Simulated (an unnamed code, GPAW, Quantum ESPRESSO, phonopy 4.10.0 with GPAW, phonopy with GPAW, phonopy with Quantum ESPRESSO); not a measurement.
# Rb3HSe (Pm-3m): modes at Γ in several programs, part 2 of 2

Is this structure of Rb3HSe (Pm-3m) stable at the zone centre, and do the programs agree?

Quantum ESPRESSO 7.5; DFT PBE, scalar-relativistic, plane waves, JTH PAW pseudopotentials (first level; the others are named where they enter).

So far, highest optical zone-centre mode (no LO-TO term) (cm⁻¹): step 5 (force constants by phonopy, Quantum ESPRESSO PBE (own cell)) 134; step 8 (from forces to phonons, GPAW PBE (own cell)) 135.

The structure was built from a prototype and need not be the compound's stable phase.

## Step 10: Displaced cells, GPAW PBE szp(dzp)

Atomic orbitals (szp(dzp)) on a grid make a smaller and less complete basis than plane waves.

This step: DFT PBE, scalar-relativistic, numerical atomic orbitals (szp(dzp)), GPAW PAW setups (GPAW 26.7.0).

File forces.py:

```python
import os
import numpy as np
from ase.io import read, write
from gpaw import GPAW, FermiDirac
from glob import glob
from ase.parallel import parprint, world

def calculator(label):
    return GPAW(mode='lcao', basis='szp(dzp)', h=0.14, xc='PBE', kpts={'size': (4, 4, 4), 'gamma': True},
                occupations=FermiDirac(0.01), convergence={'density': 1e-7}, maxiter=200, txt=label + '.txt')

forces = []
for name in sorted(glob('POSCAR-*')):
    atoms = read(name, format='vasp')
    atoms.calc = calculator(name.replace('POSCAR', 'disp'))
    forces.append(atoms.get_forces())
    parprint(name, 'energy', round(atoms.get_potential_energy(), 6), 'eV  largest force', round(float(abs(forces[-1]).max()), 5), 'eV/A', flush=True)
if world.rank == 0:
    np.save('forces.npy', np.array(forces))
```

File POSCAR:

```
H  Se Rb
 1.0000000000000000
     6.5759236999999970    0.0000000000000000    0.0000000000000000
     0.0000000000000000    6.5759236999999970    0.0000000000000000
     0.0000000000000000    0.0000000000000000    6.5759236999999970
 H   Se  Rb 
   1   1   3
Direct
  0.0000000000000000  0.0000000000000000  0.0000000000000000
  0.4999999999999999  0.4999999999999999  0.4999999999999999
  0.4999999999999999  0.4999999999999999  0.0000000000000000
  0.4999999999999999  0.0000000000000000  0.4999999999999999
  0.0000000000000000  0.4999999999999999  0.4999999999999999
```

File displace.py:

```python
import phonopy
from phonopy.interface.calculator import read_crystal_structure, write_supercells_with_displacements

cell, info = read_crystal_structure('POSCAR', interface_mode='vasp')
ph = phonopy.Phonopy(cell, supercell_matrix=[1, 1, 1], primitive_matrix='P')
ph.generate_displacements(distance=0.02)
write_supercells_with_displacements('vasp', ph.supercell, ph.supercells_with_displacements)
ph.save('phonopy_disp.yaml')
print(len(ph.supercells_with_displacements), 'displaced supercells of', len(ph.supercell), 'atoms')
```

Launch:

```bash
$ python displace.py
$ mpirun -n 4 gpaw python forces.py
```

Numbers from this step:

| Quantity | Value |
| --- | --- |
| net force left over, by displaced cell | 0.0017, 0.03057, 0.00334 eV/Å |

The largest force components lie between 0.0060 and 0.11 eV/Å. The forces don't sum to zero: up to 0.031 eV/Å is left over, a ripple of the grid that the frequencies inherit.

## Step 11: From forces to phonons, GPAW PBE szp(dzp)

File phonons.py:

```python
import numpy as np
import phonopy

ph = phonopy.load('phonopy_disp.yaml', produce_fc=False, is_nac=False)
f = np.load('forces.npy')
ph.forces = f - f.mean(axis=1, keepdims=True)
ph.produce_force_constants()
ph.symmetrize_force_constants()
ph.run_qpoints([[0, 0, 0]])
print('THz', np.round(ph.qpoints.frequencies[0], 3))
ph.set_irreps([0, 0, 0], degeneracy_tolerance=0.05)
ph.show_irreps()
```

Launch:

```bash
$ python phonons.py
```

Worked out from the results:

```yaml
highest_optical_zone_centre_mode_no_lo_to_term: 172.3 cm⁻¹
lowest_optical_zone_centre_mode: -191.5 cm⁻¹
```

No LO-TO term; unit eigenvectors of the mass-weighted matrix. The modes at Γ (shares of kinetic energy by element, %) (negative means imaginary):

```
mode  frequency (cm⁻¹)  symmetry  H %  Se %  Rb %
   1            -191.5       T1u   76     8    15
   2            -191.5       T1u   76     8    15
   3            -191.5       T1u   76     8    15
   4            -160.7       T2u    0     0   100
   5            -160.7       T2u    0     0   100
   6            -160.7       T2u    0     0   100
   7               0.0       T1u    0    23    76
   8               0.0       T1u    0    23    76
   9               0.0       T1u    0    23    76
  10             104.5       T1u   18     6    76
  11             104.5       T1u   18     6    76
  12             104.5       T1u   18     6    76
  13             172.3       T1u    5    63    32
  14             172.3       T1u    5    63    32
  15             172.3       T1u    5    63    32
```

Displacements in mode 1 (-191.5 cm⁻¹), the largest set to 1:
```
H1   0.00  1.00  0.79
Se2  0.00  0.04  0.03
Rb3  0.00 -0.03  0.01
Rb4  0.00  0.02 -0.03
Rb5  0.00 -0.03 -0.03
```

Displacements in mode 15 (172.3 cm⁻¹), the largest set to 1:
```
H1   0.00 -0.09 -1.00
Se2  0.00  0.04  0.40
Rb3  0.00  0.00 -0.27
Rb4  0.00 -0.02 -0.04
Rb5  0.00  0.00 -0.04
```

The highest optical mode goes from 134 cm⁻¹ in the first level to 172 cm⁻¹ in the same cell.

## Step 12: Side by side: Quantum ESPRESSO PBE JTH PAW 40 (own cell) and GPAW PBE szp(dzp)

Numbers from this step:

* root-mean-square difference: 80.21 cm⁻¹
* largest difference: 149.8 cm⁻¹

Optical modes, paired by symmetry label. Frequencies side by side, by row:

```
q (reciprocal lattice)  mode  Quantum ESPRESSO PBE JTH PAW 40 (own cell) (cm⁻¹)  GPAW PBE szp(dzp) (cm⁻¹)
                 0 0 0     1                                               -221                    -191.5
                 0 0 0     2                                               -221                    -191.5
                 0 0 0     3                                               -221                    -191.5
                 0 0 0     4                                             -10.82                    -160.7
                 0 0 0     5                                             -10.82                    -160.7
                 0 0 0     6                                             -10.82                    -160.7
                 0 0 0    10                                              73.94                     104.5
                 0 0 0    11                                              73.94                     104.5
                 0 0 0    12                                              73.94                     104.5
                 0 0 0    13                                              133.8                     172.3
                 0 0 0    14                                              133.8                     172.3
                 0 0 0    15                                              133.8                     172.3
```

The largest difference on the solved modes is 149.8 cm⁻¹, 68 % of the first level's largest frequency in size, on a mode that goes from 11i to 161i cm⁻¹.

## Step 13: The ladder

Results are set side by side.

Optical modes at the zone centre, no LO-TO term. Levels:

```
                                     level  volume (Å³/atom)  highest (cm⁻¹)  median (cm⁻¹)  lowest optical (cm⁻¹)  imaginary modes
Quantum ESPRESSO PBE JTH PAW 40 (own cell)             56.87           133.8           31.6                   -221                6
                   GPAW PBE 650 (own cell)             56.15           134.5           26.5                 -221.7                6
                         GPAW PBE szp(dzp)             56.87           172.3          -28.1                 -191.5                6
```

The highest mode spans 133.8 to 172.3 cm⁻¹ over the rows.

## Step 14: Outcome

| Item | Value |
| --- | --- |
| space group after relaxation | Pm-3m |
| highest and lowest optical mode, Quantum ESPRESSO PBE JTH PAW 40 (own cell) | 134 and -221 cm⁻¹ |
| highest and lowest optical mode, GPAW PBE 650 (own cell) | 134 and -222 cm⁻¹ |
| highest and lowest optical mode, GPAW PBE szp(dzp) | 172 and -192 cm⁻¹ |
| highest optical zone-centre mode (no LO-TO term) (first level) | 133.8 cm⁻¹ |

With Quantum ESPRESSO PBE the optical modes of Rb3HSe at the zone centre run from 221i to 134 cm⁻¹, so the structure is a saddle point at this level. Without the LO-TO term the highest polar mode is the transverse one. In the first level's cell, GPAW PBE szp(dzp) misses Quantum ESPRESSO PBE JTH PAW 40 by 36 % of its largest frequency in size (root mean square). Each in its own relaxed cell, GPAW PBE 650 misses Quantum ESPRESSO PBE JTH PAW 40 by 2.3 % of its largest frequency in size (root mean square). GPAW PBE 650 (own cell) and GPAW PBE szp(dzp) stand 34 % apart by the same measure. Imaginary modes count as negative numbers here; near zero a small change of the force constants moves a frequency far, so these shares overstate differences in soft modes and another measure could rank the levels otherwise. The forces of GPAW PBE szp(dzp) don't sum to zero, a ripple of the grid, which takes part in the differences above. Every level has imaginary modes at the zone centre, so this structure is a saddle point. No LO-TO term was added to the displaced-cell results, so polar modes near Γ lack their splitting. These are harmonic frequencies at zero temperature: anharmonic shifts and linewidths and thermal expansion are left out. The structure is a hypothetical one, built on a prototype.

[Host names and launcher messages were left out of these logs when they were recorded.]

[Logs are printed without paths, hosts, clocks, repeated set-up lines and the standing remarks that a program may print on its own settings, such as how far it seeks lower states.]

[Hosts, paths, dates, database ids (printed as entryN), source tags and the programs' standing remarks are cut or masked in the printed files.]
